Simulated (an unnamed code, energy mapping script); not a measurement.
**MnI2 in the CdI2 structure: energy mapping under PBEsol+U (4.4 eV)**

How strongly do the moments of MnI2 in the CdI2 structure couple under PBEsol+U (4.4 eV)? The plan is to run several orders and fit a Heisenberg model.

Main program and level: unnamed code; PBEsol with U = 4.4 eV on Mn d, ortho-atomic projectors; plane waves, U on orthogonalised atomic orbitals unless named otherwise, collinear spin, no spin–orbit coupling.

Report form: the programs' logs are mostly left out.

### Step 1. The structure

The structure is trigonal, space group P-3m1 (No. 164). The conventional cell has a = 4.150 Å, b = 4.150 Å, c = 6.801 Å, α = 90.00°, β = 90.00°, γ = 120.00°. Nearest to Mn lie 6 I at 2.93 Å. Nearest to I lie 3 Mn at 2.93 Å. CdI2 prototype, lattice guessed from radii. Farther neighbours and most contacts between anions are not listed.

This cell was built for the study (CdI2 prototype, lattice guessed from radii), not taken from an experiment; the compound need not form in this structure.

The cell was relaxed beforehand in the unnamed code under PBE with U = 4.6 eV on Mn d, ortho-atomic projectors, D3(BJ) dispersion, from parallel moments.

A Hubbard U penalises fractional filling of the shell. It raises the cost of virtual hops to the neighbours, so couplings that rest on such hops usually weaken.

### Step 2. A first run with parallel moments

One run in the crystal's own cell, under PBEsol with U = 4.4 eV on Mn d, ortho-atomic projectors, shows which elements keep a moment. Transition or f elements with 0.3 μB or more enter the spin model; moments induced on other atoms do not.

The input, input.yaml:

```yaml
crystal:
  lattice:
    - [4.149875062, 0.0, 0.0]
    - [-2.074937531, 3.593897226, 0.0]
    - [0.0, 0.0, 6.801329471]
  atoms:
    - { symbol: Mn, position: [0.0, 0.0, 0.0], spin: 4.5 }
    - { symbol: I, position: [0.333333333, 0.666666667, 0.247912419] }
    - { symbol: I, position: [0.666666667, 0.333333333, 0.752087581] }
magnetization:
  spin_polarized: true
kpoints:
  mp_grid: { grid: [7, 7, 4] }
hamiltonian:
  xc: pbesol
  hubbard:
    sites: [{ species: Mn, l: d, u_eff: 4.4 }]
    projectors: ortho-atomic
scf:
  occupations: { method: fermi_dirac, width: 0.05 }
output:
  eigenvalues: true
```

On the command line:

```bash
$ dft run input.yaml --threads 4 --pin off --max-ram 8192MiB --backend cpu --events-out ev --progress --plain --runs-dir out
```

Run time: 4.1 s. Hardware: 4 threads of Arm Neoverse V2, shared host; peak memory 0.51 GiB; 14 s of CPU time.

Spin moment in the sphere by atom:

```
atom  spin moment in the sphere (μB)
 Mn1                            4.65
  I2                            0.04
  I3                            0.04
```

The run ends ferromagnetic; Mn carries the moments.

### Step 3. Seed run in the crystal's own cell

A corrected shell can settle in several orbital fillings. One parallel run, with an occupation width a fifth wider than the orders use, therefore is to supply the occupation matrices. All orders start from them.

Changes to input.yaml since step 2:

```diff
@@ -19,3 +19,3 @@
 scf:
-  occupations: { method: fermi_dirac, width: 0.05 }
+  occupations: { method: fermi_dirac, width: 0.036 }
 output:
```

Wall time 3.7 s (4 threads); peak memory 0.51 GiB; 13 s of CPU time.

Numbers from this step:

```
final state                       : ferromagnetic
electrons in the corrected shells : 5.252 e
largest moment                    : 4.654 μB
```

### Step 4. Run 1 (parallel; cell A, 6 atoms)

Each cell gets its own parallel run on the same mesh, so that most of the mesh error cancels in the differences.

The input, input.yaml:

```yaml
crystal:
  lattice:
    - [-4.149875062, 0.0, 0.0]
    - [0.0, 0.0, -6.801329471]
    - [0.0, -7.187794452, 0.0]
  atoms:
    - { symbol: Mn, position: [0.5, 0.0, 0.5], spin: 4.5 }
    - { symbol: Mn, position: [0.0, 0.0, 0.0], spin: 4.5 }
    - { symbol: I, position: [0.500000001, 0.752087581, 0.166666666] }
    - { symbol: I, position: [0.0, 0.752087581, 0.666666666] }
    - { symbol: I, position: [0.0, 0.247912419, 0.333333334] }
    - { symbol: I, position: [0.499999999, 0.247912419, 0.833333334] }
magnetization:
  spin_polarized: true
kpoints:
  mp_grid: { grid: [6, 4, 4] }
hamiltonian:
  xc: pbesol
  hubbard:
    sites:
      - { species: Mn, l: d, u_eff: 4.4 }
      - { site: 0, l: d, u_eff: 4.4, starting_ns: [{ spin: up, occupation_matrix: mn1_major }, { spin: down, occupation_matrix: mn1_minor }] }
      - { site: 1, l: d, u_eff: 4.4, starting_ns: [{ spin: up, occupation_matrix: mn1_major }, { spin: down, occupation_matrix: mn1_minor }] }
    projectors: ortho-atomic
    occupation_matrices:
      mn1_major:
        matrix:
          - [0.999, 0.0, 0.0, 0.0, 0.0]
          - [0.0, 0.998, 0.0, 0.0, -0.001]
          - [0.0, 0.0, 0.998, -0.001, 0.0]
          - [0.0, 0.0, -0.001, 0.998, 0.0]
          - [0.0, -0.001, 0.0, 0.0, 0.998]
      mn1_minor:
        matrix:
          - [0.017, 0.0, 0.0, 0.0, 0.0]
          - [0.0, 0.075, 0.0, 0.0, 0.041]
          - [0.0, 0.0, 0.075, 0.041, 0.0]
          - [0.0, 0.0, 0.041, 0.046, 0.0]
          - [0.0, 0.041, 0.0, 0.0, 0.046]
scf:
  occupations: { method: fermi_dirac, width: 0.03 }
output:
  eigenvalues: true
  write_density: true
  write_potential: true
  elf: true
  volumetric_format: npy
```

The job ended after 25 s (4 threads; peak memory 1.2 GiB).

Spin moment in the sphere by atom:

```
atom  spin moment in the sphere (μB)
 Mn1                            4.65
 Mn2                            4.65
  I3                            0.04
  I4                            0.04
  I5                            0.04
  I6                            0.04
```

The run ends ferromagnetic.

Spin density in the bc plane at fractional x = 0.000, with atoms of Mn and I within 0.2 Å of it.

Ten even steps from '0' (0.0 e/Å³) to '9' (7.7 e/Å³), each cell a mean:
```
6200000000000000014
1000000000000000001
0000000000000000000
0000000000000000000
0000000000000000000
0000000000000000000
0000000000000000000
0000000000000000000
0000000000000000000
0000000000000000000
0000000000000000000
0000000000000000000
0000000000000000000
0000000000000000000
0000000000000000000
0000000000000000000
0000000000000000000
0000000000000000000
3100000000000000002
9300000000000000016
```
Columns run along b (6.8 Å), rows up along c (7.2 Å). Atoms in or near the plane, at fractional coordinates: Mn at (0.00, 0.00), I at (0.75, 0.67), I at (0.25, 0.33).

ELF in the bc plane at fractional x = 0.000, with atoms of Mn and I within 0.2 Å of it. It is the smooth field of the valence electrons, not physical close to the nuclei.

Values, 11 rows by 16 columns, each cell a mean:
```
0.67 0.42 0.15 0.11 0.07 0.03 0.02 0.01 0.01 0.04 0.10 0.16 0.19 0.16 0.27 0.59
0.16 0.12 0.11 0.10 0.07 0.04 0.02 0.02 0.11 0.42 0.63 0.67 0.67 0.59 0.37 0.21
0.17 0.06 0.05 0.05 0.04 0.03 0.02 0.05 0.41 0.74 0.70 0.55 0.49 0.60 0.68 0.52
0.23 0.04 0.02 0.02 0.02 0.02 0.01 0.11 0.58 0.76 0.61 0.28 0.31 0.37 0.60 0.62
0.15 0.09 0.19 0.29 0.31 0.25 0.11 0.06 0.36 0.73 0.69 0.54 0.47 0.57 0.66 0.50
0.16 0.44 0.64 0.66 0.67 0.70 0.62 0.26 0.08 0.31 0.59 0.65 0.64 0.60 0.43 0.18
0.40 0.65 0.57 0.39 0.36 0.57 0.73 0.67 0.20 0.03 0.08 0.14 0.15 0.11 0.06 0.09
0.46 0.65 0.53 0.30 0.31 0.48 0.72 0.73 0.28 0.03 0.01 0.02 0.02 0.02 0.03 0.10
0.27 0.58 0.68 0.64 0.62 0.69 0.74 0.52 0.11 0.02 0.03 0.04 0.06 0.07 0.07 0.10
0.27 0.22 0.34 0.53 0.56 0.51 0.37 0.13 0.02 0.01 0.03 0.06 0.10 0.11 0.13 0.23
0.79 0.53 0.17 0.12 0.10 0.05 0.02 0.01 0.00 0.01 0.02 0.05 0.09 0.12 0.34 0.71
```
Columns run along b (6.8 Å), rows up along c (7.2 Å). Atoms in or near the plane, at fractional coordinates: Mn at (0.00, 0.00), I at (0.75, 0.67), I at (0.25, 0.33).

### Step 5. Run 2 (compensated +−; cell A, 6 atoms)

This order reverses 4 of the 6 neighbours at 4.15 Å, 0 of the 2 neighbours at 6.80 Å and 4 of the 6 neighbours at 7.19 Å, counted for an average magnetic atom.

Changes to input.yaml since step 4:

```diff
@@ -7,3 +7,3 @@
     - { symbol: Mn, position: [0.5, 0.0, 0.5], spin: 4.5 }
-    - { symbol: Mn, position: [0.0, 0.0, 0.0], spin: 4.5 }
+    - { symbol: Mn, position: [0.0, 0.0, 0.0], spin: -4.5 }
     - { symbol: I, position: [0.500000001, 0.752087581, 0.166666666] }
@@ -22,3 +22,3 @@
       - { site: 0, l: d, u_eff: 4.4, starting_ns: [{ spin: up, occupation_matrix: mn1_major }, { spin: down, occupation_matrix: mn1_minor }] }
-      - { site: 1, l: d, u_eff: 4.4, starting_ns: [{ spin: up, occupation_matrix: mn1_major }, { spin: down, occupation_matrix: mn1_minor }] }
+      - { site: 1, l: d, u_eff: 4.4, starting_ns: [{ spin: up, occupation_matrix: mn1_minor }, { spin: down, occupation_matrix: mn1_major }] }
     projectors: ortho-atomic
```

Elapsed: 11 s, on 4 threads; peak memory 1.1 GiB.

Spin moment in the sphere by atom:

```csv
atom,spin moment in the sphere (μB)
Mn1,4.64
Mn2,-4.64
I3,-0.01
I4,0.01
I5,0.01
I6,-0.01
```

The run ends antiferromagnetic, 2.50 meV a magnetic atom above the parallel order of its cell.

Spin density in the bc plane at fractional x = 0.000, with atoms of Mn and I within 0.2 Å of it.

Ten even steps from '_' (-7.7 e/Å³) to '@' (0.0 e/Å³), each cell a mean:
```
--##@@@@@@@@@@@@@@@@@@@@@@@@@@@@@@%%++
%%@@@@@@@@@@@@@@@@@@@@@@@@@@@@@@@@@@%%
@@@@@@@@@@@@@@@@@@@@@@@@@@@@@@@@@@@@@@
@@@@@@@@@@@@@@@@@@@@@@@@@@@@@@@@@@@@@@
@@@@@@@@@@@@@@@@@@@@@@@@@@@@@@@@@@@@@@
@@@@@@@@@@@@@@@@@@@@@@@@@@@@@@@@@@@@@@
@@@@@@@@@@@@@@@@@@@@@@@@@@@@@@@@@@@@@@
@@@@@@@@@@@@@@@@@@@@@@@@@@@@@@@@@@@@@@
@@@@@@@@@@@@@@@@@@@@@@@@@@@@@@@@@@@@@@
@@@@@@@@@@@@@@@@@@@@@@@@@@@@@@@@@@@@@@
@@@@@@@@@@@@@@@@@@@@@@@@@@@@@@@@@@@@@@
@@@@@@@@@@@@@@@@@@@@@@@@@@@@@@@@@@@@@@
@@@@@@@@@@@@@@@@@@@@@@@@@@@@@@@@@@@@@@
@@@@@@@@@@@@@@@@@@@@@@@@@@@@@@@@@@@@@@
@@@@@@@@@@@@@@@@@@@@@@@@@@@@@@@@@@@@@@
@@@@@@@@@@@@@@@@@@@@@@@@@@@@@@@@@@@@@@
@@@@@@@@@@@@@@@@@@@@@@@@@@@@@@@@@@@@@@
@@@@@@@@@@@@@@@@@@@@@@@@@@@@@@@@@@@@@@
**%%@@@@@@@@@@@@@@@@@@@@@@@@@@@@@@@@##
__**@@@@@@@@@@@@@@@@@@@@@@@@@@@@@@%%--
```
Columns run along b (6.8 Å), rows up along c (7.2 Å). Atoms in or near the plane, at fractional coordinates: Mn at (0.00, 0.00), I at (0.75, 0.67), I at (0.25, 0.33).

ELF in the bc plane at fractional x = 0.000, with atoms of Mn and I within 0.2 Å of it. It is the smooth field of the valence electrons, not physical close to the nuclei.

Values, 11 rows by 16 columns, each cell a mean:
```
0.67 0.42 0.15 0.11 0.07 0.03 0.02 0.01 0.01 0.04 0.10 0.16 0.19 0.16 0.27 0.59
0.16 0.12 0.11 0.10 0.07 0.04 0.02 0.02 0.11 0.42 0.62 0.67 0.67 0.59 0.37 0.21
0.17 0.06 0.05 0.05 0.04 0.03 0.02 0.05 0.41 0.74 0.70 0.55 0.49 0.60 0.68 0.52
0.23 0.04 0.02 0.02 0.02 0.02 0.01 0.11 0.58 0.76 0.61 0.28 0.31 0.37 0.60 0.62
0.15 0.09 0.19 0.29 0.31 0.25 0.11 0.06 0.36 0.73 0.69 0.54 0.47 0.57 0.66 0.50
0.17 0.44 0.64 0.66 0.67 0.70 0.62 0.26 0.08 0.31 0.59 0.65 0.64 0.60 0.43 0.18
0.40 0.65 0.57 0.39 0.36 0.57 0.73 0.67 0.20 0.03 0.08 0.14 0.15 0.11 0.06 0.09
0.46 0.65 0.53 0.30 0.31 0.48 0.72 0.73 0.28 0.03 0.01 0.02 0.02 0.02 0.03 0.10
0.27 0.58 0.69 0.64 0.62 0.69 0.74 0.52 0.11 0.02 0.03 0.04 0.06 0.07 0.07 0.10
0.27 0.22 0.34 0.53 0.56 0.51 0.37 0.13 0.02 0.01 0.03 0.06 0.10 0.11 0.13 0.23
0.79 0.53 0.17 0.12 0.10 0.05 0.02 0.01 0.00 0.01 0.02 0.05 0.09 0.12 0.34 0.71
```
Columns run along b (6.8 Å), rows up along c (7.2 Å). Atoms in or near the plane, at fractional coordinates: Mn at (0.00, 0.00), I at (0.75, 0.67), I at (0.25, 0.33).

### Step 6. Parallel start in cell B (6 atoms)

A new cell needs its own zero of energy.

This run holds the same structure in another cell (b 6.801 → 4.150 Å, c 7.188 → 13.603 Å, γ 90.0 → 120.0°).

The input, input.yaml:

```yaml
crystal:
  lattice:
    - [4.149875062, 0.0, 0.0]
    - [-2.074937531, 3.593897226, 0.0]
    - [0.0, 0.0, 13.602658942]
  atoms:
    - { symbol: Mn, position: [0.0, 0.0, 0.0], spin: 4.5 }
    - { symbol: Mn, position: [0.0, 0.0, 0.5], spin: 4.5 }
    - { symbol: I, position: [0.333333333, 0.666666667, 0.12395621] }
    - { symbol: I, position: [0.333333333, 0.666666667, 0.62395621] }
    - { symbol: I, position: [0.666666667, 0.333333333, 0.37604379] }
    - { symbol: I, position: [0.666666667, 0.333333333, 0.87604379] }
magnetization:
  spin_polarized: true
kpoints:
  mp_grid: { grid: [7, 7, 2] }
hamiltonian:
  xc: pbesol
  hubbard:
    sites:
      - { species: Mn, l: d, u_eff: 4.4 }
      - { site: 0, l: d, u_eff: 4.4, starting_ns: [{ spin: up, occupation_matrix: mn1_major }, { spin: down, occupation_matrix: mn1_minor }] }
      - { site: 1, l: d, u_eff: 4.4, starting_ns: [{ spin: up, occupation_matrix: mn1_major }, { spin: down, occupation_matrix: mn1_minor }] }
    projectors: ortho-atomic
    occupation_matrices:
      mn1_major:
        matrix:
          - [0.999, 0.0, 0.0, 0.0, 0.0]
          - [0.0, 0.998, 0.0, 0.0, -0.001]
          - [0.0, 0.0, 0.998, -0.001, 0.0]
          - [0.0, 0.0, -0.001, 0.998, 0.0]
          - [0.0, -0.001, 0.0, 0.0, 0.998]
      mn1_minor:
        matrix:
          - [0.017, 0.0, 0.0, 0.0, 0.0]
          - [0.0, 0.075, 0.0, 0.0, 0.041]
          - [0.0, 0.0, 0.075, 0.041, 0.0]
          - [0.0, 0.0, 0.041, 0.046, 0.0]
          - [0.0, 0.041, 0.0, 0.0, 0.046]
scf:
  occupations: { method: fermi_dirac, width: 0.03 }
output:
  eigenvalues: true
```

The job ended after 7.5 s (4 threads; peak memory 0.87 GiB; 29 s of CPU time).

The run ends ferromagnetic. For each magnetic atom its energy differs from the parallel run of the first cell by -0.13 meV, an error that one common reference would have brought in.

### Step 7. Run 4 (compensated +−; cell B, 6 atoms)

This order reverses 0 of the 6 neighbours at 4.15 Å, 2 of the 2 neighbours at 6.80 Å and 0 of the 6 neighbours at 7.19 Å, counted for an average magnetic atom.

Changes to input.yaml since step 6:

```diff
@@ -7,3 +7,3 @@
     - { symbol: Mn, position: [0.0, 0.0, 0.0], spin: 4.5 }
-    - { symbol: Mn, position: [0.0, 0.0, 0.5], spin: 4.5 }
+    - { symbol: Mn, position: [0.0, 0.0, 0.5], spin: -4.5 }
     - { symbol: I, position: [0.333333333, 0.666666667, 0.12395621] }
@@ -22,3 +22,3 @@
       - { site: 0, l: d, u_eff: 4.4, starting_ns: [{ spin: up, occupation_matrix: mn1_major }, { spin: down, occupation_matrix: mn1_minor }] }
-      - { site: 1, l: d, u_eff: 4.4, starting_ns: [{ spin: up, occupation_matrix: mn1_major }, { spin: down, occupation_matrix: mn1_minor }] }
+      - { site: 1, l: d, u_eff: 4.4, starting_ns: [{ spin: up, occupation_matrix: mn1_minor }, { spin: down, occupation_matrix: mn1_major }] }
     projectors: ortho-atomic
```

Elapsed: 3.5 s, on 4 threads; peak memory 0.82 GiB.

The run ends antiferromagnetic, 0.73 meV a magnetic atom below the parallel order of its cell.

### Step 8. Parallel start in cell C (9 atoms)

The parallel order again, as the reference for this cell.

The input, input.yaml:

```yaml
crystal:
  lattice:
    - [0.0, 0.0, -6.801329471]
    - [0.0, 7.187794452, 0.0]
    - [6.224812593, -3.593897226, 0.0]
  atoms:
    - { symbol: Mn, position: [0.0, 0.0, 0.0], spin: 4.5 }
    - { symbol: Mn, position: [0.0, 0.333333333, 0.666666667], spin: 4.5 }
    - { symbol: Mn, position: [0.0, 0.666666667, 0.333333333], spin: 4.5 }
    - { symbol: I, position: [0.752087581, 0.333333333, 0.0] }
    - { symbol: I, position: [0.752087581, 0.666666667, 0.666666666] }
    - { symbol: I, position: [0.752087581, 0.0, 0.333333333] }
    - { symbol: I, position: [0.247912419, 0.333333333, 0.333333334] }
    - { symbol: I, position: [0.247912419, 0.666666667, 0.0] }
    - { symbol: I, position: [0.247912419, 0.0, 0.666666667] }
magnetization:
  spin_polarized: true
kpoints:
  mp_grid: { grid: [4, 4, 4] }
hamiltonian:
  xc: pbesol
  hubbard:
    sites:
      - { species: Mn, l: d, u_eff: 4.4 }
      - { site: 0, l: d, u_eff: 4.4, starting_ns: [{ spin: up, occupation_matrix: mn1_major }, { spin: down, occupation_matrix: mn1_minor }] }
      - { site: 1, l: d, u_eff: 4.4, starting_ns: [{ spin: up, occupation_matrix: mn1_major }, { spin: down, occupation_matrix: mn1_minor }] }
      - { site: 2, l: d, u_eff: 4.4, starting_ns: [{ spin: up, occupation_matrix: mn1_major }, { spin: down, occupation_matrix: mn1_minor }] }
    projectors: ortho-atomic
    occupation_matrices:
      mn1_major:
        matrix:
          - [0.999, 0.0, 0.0, 0.0, 0.0]
          - [0.0, 0.998, 0.0, 0.0, -0.001]
          - [0.0, 0.0, 0.998, -0.001, 0.0]
          - [0.0, 0.0, -0.001, 0.998, 0.0]
          - [0.0, -0.001, 0.0, 0.0, 0.998]
      mn1_minor:
        matrix:
          - [0.017, 0.0, 0.0, 0.0, 0.0]
          - [0.0, 0.075, 0.0, 0.0, 0.041]
          - [0.0, 0.0, 0.075, 0.041, 0.0]
          - [0.0, 0.0, 0.041, 0.046, 0.0]
          - [0.0, 0.041, 0.0, 0.0, 0.046]
scf:
  occupations: { method: fermi_dirac, width: 0.03 }
output:
  eigenvalues: true
```

It took 14 s on 4 threads; peak memory 1.3 GiB.

The run ends ferromagnetic. For each magnetic atom its energy differs from the parallel run of the first cell by -0.39 meV, an error that one common reference would have brought in.

### Step 9. Uncompensated ++− start in cell C (9 atoms)

This order reverses 4 of the 6 neighbours at 4.15 Å, 0 of the 2 neighbours at 6.80 Å and 0 of the 6 neighbours at 7.19 Å, counted for an average magnetic atom.

Changes to input.yaml since step 8:

```diff
@@ -8,3 +8,3 @@
     - { symbol: Mn, position: [0.0, 0.333333333, 0.666666667], spin: 4.5 }
-    - { symbol: Mn, position: [0.0, 0.666666667, 0.333333333], spin: 4.5 }
+    - { symbol: Mn, position: [0.0, 0.666666667, 0.333333333], spin: -4.5 }
     - { symbol: I, position: [0.752087581, 0.333333333, 0.0] }
@@ -26,3 +26,3 @@
       - { site: 1, l: d, u_eff: 4.4, starting_ns: [{ spin: up, occupation_matrix: mn1_major }, { spin: down, occupation_matrix: mn1_minor }] }
-      - { site: 2, l: d, u_eff: 4.4, starting_ns: [{ spin: up, occupation_matrix: mn1_major }, { spin: down, occupation_matrix: mn1_minor }] }
+      - { site: 2, l: d, u_eff: 4.4, starting_ns: [{ spin: up, occupation_matrix: mn1_minor }, { spin: down, occupation_matrix: mn1_major }] }
     projectors: ortho-atomic
```

Elapsed: 14 s, on 4 threads; peak memory 1.3 GiB; 55 s of CPU time.

The run ends ferrimagnetic, 2.40 meV a magnetic atom above the parallel order of its cell.

### Step 10. Parallel start in cell D (6 atoms)

The input, input.yaml:

```yaml
crystal:
  lattice:
    - [-4.149875062, 0.0, 0.0]
    - [0.0, 7.187794452, 0.0]
    - [2.074937531, -3.593897226, -6.801329471]
  atoms:
    - { symbol: Mn, position: [0.0, 0.0, 0.0], spin: 4.5 }
    - { symbol: Mn, position: [0.5, 0.5, 0.0], spin: 4.5 }
    - { symbol: I, position: [0.876043791, 0.209377124, 0.752087581] }
    - { symbol: I, position: [0.376043791, 0.709377124, 0.752087581] }
    - { symbol: I, position: [0.123956209, 0.790622876, 0.247912419] }
    - { symbol: I, position: [0.623956209, 0.290622876, 0.247912419] }
magnetization:
  spin_polarized: true
kpoints:
  mp_grid: { grid: [7, 4, 7] }
hamiltonian:
  xc: pbesol
  hubbard:
    sites:
      - { species: Mn, l: d, u_eff: 4.4 }
      - { site: 0, l: d, u_eff: 4.4, starting_ns: [{ spin: up, occupation_matrix: mn1_major }, { spin: down, occupation_matrix: mn1_minor }] }
      - { site: 1, l: d, u_eff: 4.4, starting_ns: [{ spin: up, occupation_matrix: mn1_major }, { spin: down, occupation_matrix: mn1_minor }] }
    projectors: ortho-atomic
    occupation_matrices:
      mn1_major:
        matrix:
          - [0.999, 0.0, 0.0, 0.0, 0.0]
          - [0.0, 0.998, 0.0, 0.0, -0.001]
          - [0.0, 0.0, 0.998, -0.001, 0.0]
          - [0.0, 0.0, -0.001, 0.998, 0.0]
          - [0.0, -0.001, 0.0, 0.0, 0.998]
      mn1_minor:
        matrix:
          - [0.017, 0.0, 0.0, 0.0, 0.0]
          - [0.0, 0.075, 0.0, 0.0, 0.041]
          - [0.0, 0.0, 0.075, 0.041, 0.0]
          - [0.0, 0.0, 0.041, 0.046, 0.0]
          - [0.0, 0.041, 0.0, 0.0, 0.046]
scf:
  occupations: { method: fermi_dirac, width: 0.03 }
output:
  eigenvalues: true
```

Wall time 30 s (4 threads); peak memory 1.5 GiB.

The run ends ferromagnetic. For each magnetic atom its energy differs from the parallel run of the first cell by -0.34 meV, an error that one common reference would have brought in.

(Part 1 of 2 ends here.)

[Logs and program files are shortened in this print: banners, set-up blocks, solver, clock and traceback lines can be left out without a mark of their own.]

[Logs are printed without paths, hosts, clocks, repeated set-up lines and the standing remarks that a program may print on its own settings, such as how far it seeks lower states.]

[Hosts, paths, dates, database ids (printed as entryN), source tags and the programs' standing remarks are cut or masked in the printed files.]

[Where a cell is said to come from a database of computed structures, the database is the Materials Project.]
